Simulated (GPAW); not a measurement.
## GaCo: a list in the functional

Two starts of GaCo are run at each set of the functional. What moves?

Program: GPAW 26.7.0. Level of theory: several functionals; plane waves with GPAW's PAW setups, scalar-relativistic. Results are calculated unless marked as measured.

### Step 1. Starting point

Symmetry: Pm-3m, No. 221, cubic system. Conventional cell: a = 2.878 Å, b = 2.878 Å, c = 2.878 Å, α = 90.00°, β = 90.00°, γ = 90.00°. Nearest to Ga lie 8 Co at 2.49 Å. Co has 8 Ga at 2.49 Å nearest. Farther neighbours are not listed.

### Step 2. Set 1 (LDA), start ferro +

Each set takes another functional on the same cell and mesh.

The input, order1.py:

```python
import json
import numpy as np
from ase import Atoms
from ase.parallel import paropen, parprint
from gpaw import GPAW

atoms = Atoms(['Ga', 'Co'],
    cell=[[2.878, 0.0, 0.0],
         [0.0, 2.878, 0.0],
         [0.0, 0.0, 2.878]],
    scaled_positions=[[0.5, 0.5, 0.5],
         [0.0, 0.0, 0.0]],
    pbc=True,
    magmoms=[0.0, 2.0])
atoms.calc = GPAW(mode={'name': 'pw', 'ecut': 600},
    xc='LDA',
    kpts={'size': (10, 10, 10), 'gamma': True},
    occupations={'name': 'fermi-dirac', 'width': 0.1},
    convergence={'density': 1e-05, 'energy': 1e-05},
    maxiter=200,
    eigensolver='rmm-diis',
    symmetry={'tolerance': 1e-4},
    txt='order1.txt')
e = atoms.get_potential_energy(force_consistent=True)
res = {'free_energy': e, 'energy_sigma0': atoms.get_potential_energy(), 'fermi_energy': atoms.calc.get_fermi_level()}
res['moments'] = atoms.get_magnetic_moments().tolist()
res['total'] = atoms.get_magnetic_moment()
parprint('site moments (muB):', np.round(res['moments'], 3))
parprint(f"total moment: {res['total']:.3f} muB")
parprint(f'free energy: {e:.6f} eV')
atoms.calc.write('order1.gpw')
with paropen('results.json', 'w') as f:
    json.dump(res, f)
```

The run is started by

```sh
$ OMP_NUM_THREADS=1 python3 order1.py > order1.log
```

Log:

```text
site moments (muB): [-0.  0.]
total moment: 0.000 muB
free energy: -13.714468 eV

--- order1.txt ---
Input parameters:
  mode=PW(ecut=600),
  convergence={'density': 1e-05, 'energy': 1e-05},
  eigensolver=RMMDIIS(niter=1, diis_steps=1, max_buffer_mem=209715200, trial_step=None),
  kpts=MonkhorstPack(size=(10, 10, 10), gamma=True),
  maxiter=200,
  occupations=Occupations(name='fermi-dirac', width=0.1),
  symmetry=Symmetry(tolerance=0.0001),
  xc=XC(name='LDA')

Diagonalizing LCAO Hamiltonian
Converting LCAO to pw mode
   .------.
  /|      |
 * |      |
 | | Ga   |
 | .------.
 |/      /
 Co-----*

Atoms  # Å, Bohr magnetons
|   | symbol |        x |        y |        z |    initial magnetic moments |
|---|--------|----------|----------|----------|-----------------------------|
| 0 |     Ga | 1.439000 | 1.439000 | 1.439000 | ( 0.0000,  0.0000,  0.0000) |
| 1 |     Co | 0.000000 | 0.000000 | 0.000000 | ( 0.0000,  0.0000,  2.0000) |

Unit cell  # Å
| periodic |        x |        y |        z |  lengths |    angles |
|----------|----------|----------|----------|----------|-----------|
|      yes | 2.878000 | 0.000000 | 0.000000 | 2.878000 | 90.000000 |
|      yes | 0.000000 | 2.878000 | 0.000000 | 2.878000 | 90.000000 |
|      yes | 0.000000 | 0.000000 | 2.878000 | 2.878000 | 90.000000 |

Number of symmetries: 48

BZ-sampling:
  Number of BZ points: 1000
  Number of IBZ points: 56

  Monkhorst-Pack size: [10, 10, 10]
  Monkhorst-Pack shift: [0.05, 0.05, 0.05]

Plane wave coefficients: 840
Cutoff: 600.0 eV

Spin-components: 2 (collinear spins)
Bands:           13
Projectors:      11
Spin-degeneracy: 1
Datatype:        complex128

Parallelization:
  kpt:    1
  domain: 1
  band:   1

Density:
  Valence electrons: 12.0
  Components: 2
  Grid points: [18 18 18]
  Charge: 0.0  # |e|

Potential:
  Grid points: [18 18 18]

[... setups left out ...]
Reference energy: -90646.322807  # eV

eigensolver:
  RMMDIIS
  Converge bands: occupied

density mixing:
  MSR1-Mixer
  Pratt-step length: 0.05
  Maximum mixing coefficient: 0.75
  Old densities: 10
  SVD Regularization: 0.005
  Good broyden scale: 1.0
  Trust region scale: 1.0
  Backstep threshold: 4.0
  History deletion threshold: 6.0
  Fourier metric: weight=20.0, sigma=0.015

occupation numbers:
  Fermi-Dirac:
    width: 0.1000  # eV

poisson solver:
  ecut: 4800.0  # eV

xc functional:
  name: None

convergence criteria:
- Maximum integral of absolute [dens]ity change: 1e-05 electrons / valence electron
- Maximum [total energy] change in last 3 cyles: 1e-05 eV / valence electron
- Maximum integral of absolute [eigenst]ate change: 4e-08 eV^2 / valence electron
maximum number of iterations: 200

SCF iterations
|iter     |      energy | eigst |  dens |  magmom |
|---------|-------------|-------|-------|---------|
|iter:   1|       0s |  -12.715317 | +1.06 |       |  +2.0044|
|iter:   2|       1s |  -13.402902 | -0.01 | -0.67 |  +1.9436|
|iter:   3|       1s |  -13.428162 | -0.56 | -0.79 |  +1.6576|
|iter:   4|       2s |  -13.509237 | -0.90 | -0.96 |  +1.1941|
|iter:   5|       2s |  -13.621790 | -0.74 | -1.24 |  +0.6186|
|iter:   6|       3s |  -13.673236 | -1.25 | -1.47 |  +0.1164|
|iter:   7|       3s |  -13.683949 | -1.40 | -1.58 |  +0.0720|
|iter:   8|       4s |  -13.689174 | -1.94 | -2.08 |  +0.0363|
|iter:   9|       5s |  -13.691836 | -2.06 | -2.43 |  +0.0303|
|iter:  10|       5s |  -13.692751 | -2.57 | -2.83 |  +0.0066|
|iter:  11|       6s |  -13.693213 | -2.87 | -3.27 |  +0.0066|
|iter:  12|       6s |  -13.693563 | -2.80 | -3.48 |  +0.0019|
|iter:  13|       7s |  -13.693690 | -3.48 | -3.75 |  +0.0012|
|iter:  14|       7s |  -13.693759 | -3.59 | -4.01 |  +0.0000|
|iter:  15|       8s |  -13.693791c| -4.02 | -4.32 |  +0.0000|
|iter:  16|       9s |  -13.693809c| -4.12 | -4.41 |  -0.0001|
|iter:  17|       9s |  -13.693819c| -4.41 | -4.27 |  +0.0000|
|iter:  18|      10s |  -13.693824c| -4.71 | -4.60 |  +0.0000|
|iter:  19|      10s |  -13.693826c| -5.10 | -4.39 |  -0.0001|
|iter:  20|      11s |  -13.693828c| -5.34 | -4.60 |  -0.0002|
|iter:  21|      11s |  -13.693828c| -5.44 | -4.76 |  -0.0000|
|iter:  22|      12s |  -13.693829c| -5.86 | -4.96 |  -0.0000|
|iter:  23|      12s |  -13.693829c| -6.12 | -5.15c|  -0.0000|
|iter:  24|      13s |  -13.693829c| -6.37 | -5.30c|  +0.0000|
|iter:  25|      14s |  -13.693829c| -6.63 | -5.96c|  -0.0000|
|iter:  26|      14s |  -13.693829c| -6.82 | -6.06c|  +0.0000|
|iter:  27|      15s |  -13.693829c| -7.10 | -6.17c|  +0.0000|
|iter:  28|      15s |  -13.693829c| -7.35 | -6.43c|  +0.0000|
|iter:  29|      16s |  -13.693829c| -7.58c| -6.31c|  +0.0000|

Converged in 29 steps
Energy contributions relative to reference atoms: (reference = -90646.322807)

Energy contributions:
  Kinetic:          32.029754
  Coulomb:         -25.495976
  Zero:             -0.032380
  External:          0.000000
  Xc:              -20.174587
  Entropy:          -0.041278
  Spinorbit:         0.000000
  ----------------------------
  Free energy:     -13.714468
  Extrapolated:    -13.693829

dipole moment: (-7.736888, -7.736888, -7.736888)  # |e|*Ang

Total magnetic moment: (0.000000, 0.000000, 0.000000)

Local magnetic moments
|        x |        y |         z |
|----------|----------|-----------|
| 0.000000 | 0.000000 | -0.000000 |  # Ga   0
| 0.000000 | 0.000000 |  0.000002 |  # Co   1

Fermi level: 10.034
Eigenvalues  # (at kpt = [0.000, 0.000, 0.000])
| band index |      eig [eV] | occ [0-1] |      eig [eV] | occ [0-1] |
|------------|---------------|-----------|---------------|-----------|
|          0 |        -2.032 |     1.000 |        -2.032 |     1.000 |
|          1 |         7.466 |     1.000 |         7.466 |     1.000 |
|          2 |         7.466 |     1.000 |         7.466 |     1.000 |
|          3 |         9.380 |     0.999 |         9.380 |     0.999 |
|          4 |         9.380 |     0.999 |         9.380 |     0.999 |
|          5 |         9.380 |     0.999 |         9.380 |     0.999 |
|          6 |        15.270 |     0.000 |        15.270 |     0.000 |
|          7 |        15.270 |     0.000 |        15.270 |     0.000 |
|          8 |        15.270 |     0.000 |        15.270 |     0.000 |
|          9 |        22.423 |     0.000 |        22.423 |     0.000 |
|         10 |        35.278 |     0.000 |        35.278 |     0.000 |
|         11 |        35.278 |     0.000 |        35.278 |     0.000 |
|         12 |        35.278 |     0.000 |        35.278 |     0.000 |

No gap
No difference between direct/indirect transitions
```

Wall time 19 s (1 MPI rank of Intel Xeon 6975P-C (Granite Rapids), shared host); peak memory 0.17 GiB.

Numbers from this step:

| Item | Value |
| --- | --- |
| final state | non-magnetic |

After 29 cycles the seed has died away: no moment is left.

### Step 3. Set 1 (LDA), start antiferro q=(1/2,1/2,1/2) +-

The second start gives the energy difference between the two end states, the quantity that is followed from set to set. Its q is in fractions of the reciprocal vectors of the first run's cell.

The input, order2.py:

```python
import json
import numpy as np
from ase import Atoms
from ase.parallel import paropen, parprint
from gpaw import GPAW

atoms = Atoms(['Ga', 'Ga', 'Co', 'Co'],
    cell=[[5.756, 0.0, 0.0],
         [2.878, 2.878, 0.0],
         [2.878, 0.0, 2.878]],
    scaled_positions=[[0.75, 0.5, 0.5],
         [0.25, 0.5, 0.5],
         [0.0, 0.0, 0.0],
         [0.5, 0.0, 0.0]],
    pbc=True,
    magmoms=[0.0, 0.0, 2.0, -2.0])
atoms.calc = GPAW(mode={'name': 'pw', 'ecut': 600},
    xc='LDA',
    kpts={'size': (5, 10, 10), 'gamma': True},
    occupations={'name': 'fermi-dirac', 'width': 0.1},
    convergence={'density': 1e-05, 'energy': 1e-05},
    maxiter=200,
    eigensolver='rmm-diis',
    symmetry={'tolerance': 1e-4},
    txt='order2.txt')
e = atoms.get_potential_energy(force_consistent=True)
res = {'free_energy': e, 'energy_sigma0': atoms.get_potential_energy(), 'fermi_energy': atoms.calc.get_fermi_level()}
res['moments'] = atoms.get_magnetic_moments().tolist()
res['total'] = atoms.get_magnetic_moment()
parprint('site moments (muB):', np.round(res['moments'], 3))
parprint(f"total moment: {res['total']:.3f} muB")
parprint(f'free energy: {e:.6f} eV')
atoms.calc.write('order2.gpw')
with paropen('results.json', 'w') as f:
    json.dump(res, f)
```

The run is started by

```sh
$ OMP_NUM_THREADS=1 python3 order2.py > order2.log
```

Log:

```text
UserWarning: Initial realspace grid (35,24,24) inconsistent with symmetries.
UserWarning: Using symmetrized grid: (35,35,35).

site moments (muB): [-0. -0.  0.  0.]
total moment: 0.000 muB
free energy: -27.428937 eV

--- order2.txt ---
Input parameters:
  mode=PW(ecut=600),
  convergence={'density': 1e-05, 'energy': 1e-05},
  eigensolver=RMMDIIS(niter=1, diis_steps=1, max_buffer_mem=209715200, trial_step=None),
  kpts=MonkhorstPack(size=(5, 10, 10), gamma=True),
  maxiter=200,
  occupations=Occupations(name='fermi-dirac', width=0.1),
  symmetry=Symmetry(tolerance=0.0001),
  xc=XC(name='LDA')

Diagonalizing LCAO Hamiltonian
Converting LCAO to pw mode

                   Ga     Ga

       Co     Co

Atoms  # Å, Bohr magnetons
|   | symbol |        x |        y |        z |    initial magnetic moments |
|---|--------|----------|----------|----------|-----------------------------|
| 0 |     Ga | 7.195000 | 1.439000 | 1.439000 | ( 0.0000,  0.0000,  0.0000) |
| 1 |     Ga | 4.317000 | 1.439000 | 1.439000 | ( 0.0000,  0.0000,  0.0000) |
| 2 |     Co | 0.000000 | 0.000000 | 0.000000 | ( 0.0000,  0.0000,  2.0000) |
| 3 |     Co | 2.878000 | 0.000000 | 0.000000 | ( 0.0000,  0.0000, -2.0000) |

Number of symmetries: 16

BZ-sampling:
  Number of BZ points: 500
  Number of IBZ points: 63

  Monkhorst-Pack size: [5, 10, 10]
  Monkhorst-Pack shift: [0.0, 0.05, 0.05]

Plane wave coefficients: 1639
Cutoff: 600.0 eV

Spin-components: 2 (collinear spins)
Bands:           19
Projectors:      22
Spin-degeneracy: 1
Datatype:        complex128

Parallelization:
  kpt:    1
  domain: 1
  band:   1

Density:
  Valence electrons: 24.0
[...]
|iter:  29|     115s |  -27.387659c| -7.39 | -6.01c|  +0.0000|
|iter:  30|     119s |  -27.387659c| -7.66c| -6.24c|  +0.0000|

Converged in 30 steps
Energy contributions relative to reference atoms: (reference = -181292.645614)

Energy contributions:
  Kinetic:          64.059941
  Coulomb:         -50.992347
  Zero:             -0.064774
  External:          0.000000
  Xc:              -40.349201
  Entropy:          -0.082556
  Spinorbit:         0.000000
  ----------------------------
  Free energy:     -27.428937
  Extrapolated:    -27.387659

dipole moment: (-46.421346, -15.473767, -15.473767)  # |e|*Ang

Total magnetic moment: (0.000000, 0.000000, 0.000010)

Local magnetic moments
|        x |        y |         z |
|----------|----------|-----------|
| 0.000000 | 0.000000 | -0.000000 |  # Ga   0
| 0.000000 | 0.000000 | -0.000000 |  # Ga   1
| 0.000000 | 0.000000 |  0.000007 |  # Co   2
| 0.000000 | 0.000000 |  0.000004 |  # Co   3

Fermi level: 10.034
Eigenvalues  # (at kpt = [0.000, 0.000, 0.000])
| band index |      eig [eV] | occ [0-1] |      eig [eV] | occ [0-1] |
|------------|---------------|-----------|---------------|-----------|
|          0 |        -2.032 |     1.000 |        -2.032 |     1.000 |
|        ... |               |           |               |           |
|          3 |         5.992 |     1.000 |         5.992 |     1.000 |
|          4 |         7.466 |     1.000 |         7.466 |     1.000 |
|          5 |         7.466 |     1.000 |         7.466 |     1.000 |
|          6 |         9.380 |     0.999 |         9.380 |     0.999 |
[...]
|         15 |        14.958 |     0.000 |        14.958 |     0.000 |
|         16 |        14.958 |     0.000 |        14.958 |     0.000 |
|         17 |        14.958 |     0.000 |        14.958 |     0.000 |
|         18 |        15.270 |     0.000 |        15.270 |     0.000 |

No gap
No difference between direct/indirect transitions
```

It took 2.2 min on 1 MPI rank; peak memory 0.32 GiB.

The spin moment in the augmentation sphere vanishes on all atoms.

Numbers from this step:

```yaml
final_state: non-magnetic
```

This start lies -0.0 meV a seeded atom from the first; its moments have collapsed.

### Step 4. Set 2 (PBE), start ferro +

order1.py is the script of step 2 with these lines changed:

```diff
@@ -15,3 +15,3 @@
 atoms.calc = GPAW(mode={'name': 'pw', 'ecut': 600},
-    xc='LDA',
+    xc='PBE',
     kpts={'size': (10, 10, 10), 'gamma': True},
```

The run is started by

```sh
$ OMP_NUM_THREADS=1 python3 order1.py > order1.log
```

Log:

```text
site moments (muB): [ 0. -0.]
total moment: -0.000 muB
free energy: -11.706277 eV

--- order1.txt ---
Input parameters:
  mode=PW(ecut=600),
  convergence={'density': 1e-05, 'energy': 1e-05},
  eigensolver=RMMDIIS(niter=1, diis_steps=1, max_buffer_mem=209715200, trial_step=None),
  kpts=MonkhorstPack(size=(10, 10, 10), gamma=True),
  maxiter=200,
  occupations=Occupations(name='fermi-dirac', width=0.1),
[...]
|          3 |         9.772 |     0.999 |         9.772 |     0.999 |
|          4 |         9.772 |     0.999 |         9.772 |     0.999 |
[...]
|          9 |        23.033 |     0.000 |        23.033 |     0.000 |
|         10 |        35.912 |     0.000 |        35.912 |     0.000 |
|         11 |        35.912 |     0.000 |        35.912 |     0.000 |
|         12 |        35.912 |     0.000 |        35.912 |     0.000 |

No gap
No difference between direct/indirect transitions


[key lines of the parts left out:]
Free energy:     -11.706277
Converged in 25 steps
dipole moment: (-7.691873, -7.691873, -7.691873)  # |e|*Ang
Fermi level: 10.459
```

Elapsed: 17 s, on 1 MPI rank; peak memory 0.17 GiB.

This step gave:

```
final state : non-magnetic
```

After 25 cycles the seed has died away: no moment is left.

### Step 5. Set 2 (PBE), start antiferro q=(1/2,1/2,1/2) +-

order2.py is the script of step 3 with these lines changed:

```diff
@@ -17,3 +17,3 @@
 atoms.calc = GPAW(mode={'name': 'pw', 'ecut': 600},
-    xc='LDA',
+    xc='PBE',
     kpts={'size': (5, 10, 10), 'gamma': True},
```

The run is started by

```sh
$ OMP_NUM_THREADS=1 python3 order2.py > order2.log
```

Log:

```text
UserWarning: Initial realspace grid (35,24,24) inconsistent with symmetries.
UserWarning: Using symmetrized grid: (35,35,35).

site moments (muB): [ 0.  0. -0. -0.]
total moment: -0.000 muB
free energy: -23.412933 eV

--- order2.txt ---
Input parameters:
  mode=PW(ecut=600),
  convergence={'density': 1e-05, 'energy': 1e-05},
  eigensolver=RMMDIIS(niter=1, diis_steps=1, max_buffer_mem=209715200, trial_step=None),
[...]
|          5 |         7.891 |     1.000 |         7.891 |     1.000 |
|          6 |         9.772 |     0.999 |         9.772 |     0.999 |
[...]
|         15 |        15.335 |     0.000 |        15.335 |     0.000 |
|         16 |        15.335 |     0.000 |        15.335 |     0.000 |
|         17 |        15.335 |     0.000 |        15.335 |     0.000 |
|         18 |        15.712 |     0.000 |        15.712 |     0.000 |

No gap
No difference between direct/indirect transitions


[key lines of the parts left out:]
Free energy:     -23.412933
Converged in 24 steps
dipole moment: (-46.151293, -15.383749, -15.383749)  # |e|*Ang
Fermi level: 10.459
```

Run time: 1.8 min. Hardware: 1 MPI rank; peak memory 0.33 GiB.

Numbers from this step:

```yaml
final_state: non-magnetic
```

This start lies -0.2 meV a seeded atom from the first, a change of -0.2 meV since set 1; its moments have collapsed.

### Step 6. Set 3 (revPBE), start ferro +

order1.py is the script of step 4 with these lines changed:

```diff
@@ -15,3 +15,3 @@
 atoms.calc = GPAW(mode={'name': 'pw', 'ecut': 600},
-    xc='PBE',
+    xc='revPBE',
     kpts={'size': (10, 10, 10), 'gamma': True},
```

The run is started by

```sh
$ OMP_NUM_THREADS=1 python3 order1.py > order1.log
```

Log:

```text
site moments (muB): [0. 0.]
total moment: 0.000 muB
free energy: -10.959515 eV

--- order1.txt ---
Input parameters:
  mode=PW(ecut=600),
  convergence={'density': 1e-05, 'energy': 1e-05},
  eigensolver=RMMDIIS(niter=1, diis_steps=1, max_buffer_mem=209715200, trial_step=None),
  kpts=MonkhorstPack(size=(10, 10, 10), gamma=True),
  maxiter=200,
  occupations=Occupations(name='fermi-dirac', width=0.1),
[...]
|          3 |         9.864 |     0.999 |         9.864 |     0.999 |
|          4 |         9.864 |     0.999 |         9.864 |     0.999 |
[...]
|          9 |        23.207 |     0.000 |        23.207 |     0.000 |
|         10 |        36.081 |     0.000 |        36.081 |     0.000 |
|         11 |        36.081 |     0.000 |        36.081 |     0.000 |
|         12 |        36.081 |     0.000 |        36.081 |     0.000 |

No gap
No difference between direct/indirect transitions


[key lines of the parts left out:]
Free energy:     -10.959515
Converged in 23 steps
dipole moment: (-7.678816, -7.678816, -7.678816)  # |e|*Ang
Fermi level: 10.557
```

Run time: 16 s. Hardware: 1 MPI rank; peak memory 0.17 GiB.

This step gave:

* final state: non-magnetic

After 23 cycles the seed has died away: no moment is left.

### Step 7. Set 3 (revPBE), start antiferro q=(1/2,1/2,1/2) +-

order2.py is the script of step 5 with these lines changed:

```diff
@@ -17,3 +17,3 @@
 atoms.calc = GPAW(mode={'name': 'pw', 'ecut': 600},
-    xc='PBE',
+    xc='revPBE',
     kpts={'size': (5, 10, 10), 'gamma': True},
```

The run is started by

```sh
$ OMP_NUM_THREADS=1 python3 order2.py > order2.log
```

Log:

```text
UserWarning: Initial realspace grid (35,24,24) inconsistent with symmetries.
UserWarning: Using symmetrized grid: (35,35,35).

site moments (muB): [ 0.  0. -0. -0.]
total moment: -0.000 muB
free energy: -21.919442 eV

--- order2.txt ---
Input parameters:
  mode=PW(ecut=600),
  convergence={'density': 1e-05, 'energy': 1e-05},
  eigensolver=RMMDIIS(niter=1, diis_steps=1, max_buffer_mem=209715200, trial_step=None),
[...]
|          5 |         7.988 |     1.000 |         7.988 |     1.000 |
|          6 |         9.864 |     0.999 |         9.864 |     0.999 |
[...]
|         15 |        15.425 |     0.000 |        15.425 |     0.000 |
|         16 |        15.425 |     0.000 |        15.425 |     0.000 |
|         17 |        15.425 |     0.000 |        15.425 |     0.000 |
|         18 |        15.821 |     0.000 |        15.821 |     0.000 |

No gap
No difference between direct/indirect transitions


[key lines of the parts left out:]
Free energy:     -21.919442
Converged in 22 steps
dipole moment: (-46.072958, -15.357637, -15.357637)  # |e|*Ang
Fermi level: 10.557
```

The job ended after 1.7 min (1 MPI rank; peak memory 0.33 GiB).

Numbers from this step:

* final state: non-magnetic

This start lies -0.2 meV a seeded atom from the first, a change of -0.0 meV since set 2; its moments have collapsed.

(Part 1 of 2 ends here.)

[Logs and program files are shortened in this print: banners, set-up blocks, solver, clock and traceback lines can be left out without a mark of their own.]

[Logs are printed without paths, hosts, clocks, repeated set-up lines and the standing remarks that a program may print on its own settings, such as how far it seeks lower states.]

[Hosts, paths, dates, database ids (printed as entryN), source tags and the programs' standing remarks are cut or masked in the printed files.]

[Where a cell is said to come from a database of computed structures, the database is the Materials Project.]
